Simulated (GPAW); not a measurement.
# Calculated records

Screening of a field by 2H-WSTe monolayer. The cell holds 3 atoms: 1 Te, 1 W and 1 S. Cell: a = 3.362 Å, b = 3.362 Å, c = 19.391 Å, α = 90.0°, β = 90.0°, γ = 120.0°. Vacuum lies along c. The calculation used GPAW, PAW setups; slab in vacuum (and 2 further levels or steps) in GPAW 26.7.0, with mode pw, cutoff 400 eV, PBE, k mesh (9, 9), fermi-dirac smearing, smearing width 0.05 eV, nbands 160, dipole on, probe 5.8 Å, vac 8 Å in one of its runs. The work function, upper and lower face (Fermi level placed in the gap by the smearing) is 5.107 and 3.704 eV. The ionisation energy from the upper face (highest filled level on the mesh) is 5.72 eV, the electron affinity from the upper face (lowest empty Kohn-Sham level on the mesh) is 4.47 eV and the dipole along the normal is -0.0762 e Å. The induced dipole per field is 0.308 e Å per V/Å and the out-of-plane polarisability per area, α/(ε0 A) is 5.70 Å. It took 10 runs, 5.3 min in all on 1 thread of AMD EPYC 9R14 (Zen 4), shared host (the runs of this entry). The field induces 0.308 e Å per V/Å, a polarisable thickness α/(ε0 A) of 5.70 Å beside 3.39 Å between the outermost nuclei. A perfect conductor would give the distance between its two image planes; a dielectric of thickness t gives t(1 - 1/ε). The two faces differ by 1.4 eV, the step that the slab's dipole makes (e p/(ε0 A) gives 1.4 eV), so the dipole layer is needed. The levels nearest the Fermi level on the mesh lie 1.25 eV apart, so the slab is gapped there: the smearing puts the Fermi level inside the gap, and from either face the ionisation energy is the work function plus 0.61 eV. Both are Kohn-Sham levels on the mesh, and semilocal gaps are too small, so the affinity tends to come out too large and the ionisation energy too small. The relaxation of atoms and cell ran in a fully periodic cell without the dipole layer, so the atoms of this polar layer felt a small spurious field. The layer's cell and atoms come from the relaxation; spin-orbit coupling and temperature are left out.

```xyz
3
Lattice="3.3621 0.0000 0.0000 -1.6811 2.9117 0.0000 0.0000 0.0000 19.3914" Properties=species:S:1:pos:R:3
Te    0.0000    1.9411    8.0000
W     0.0000    0.0000    9.9081
S     0.0000    1.9411   11.3914
```

[Logs are printed without paths, hosts, clocks, repeated set-up lines and the standing remarks that a program may print on its own settings, such as how far it seeks lower states.]

[Hosts, paths, dates, database ids (printed as entryN), source tags and the programs' standing remarks are cut or masked in the printed files.]
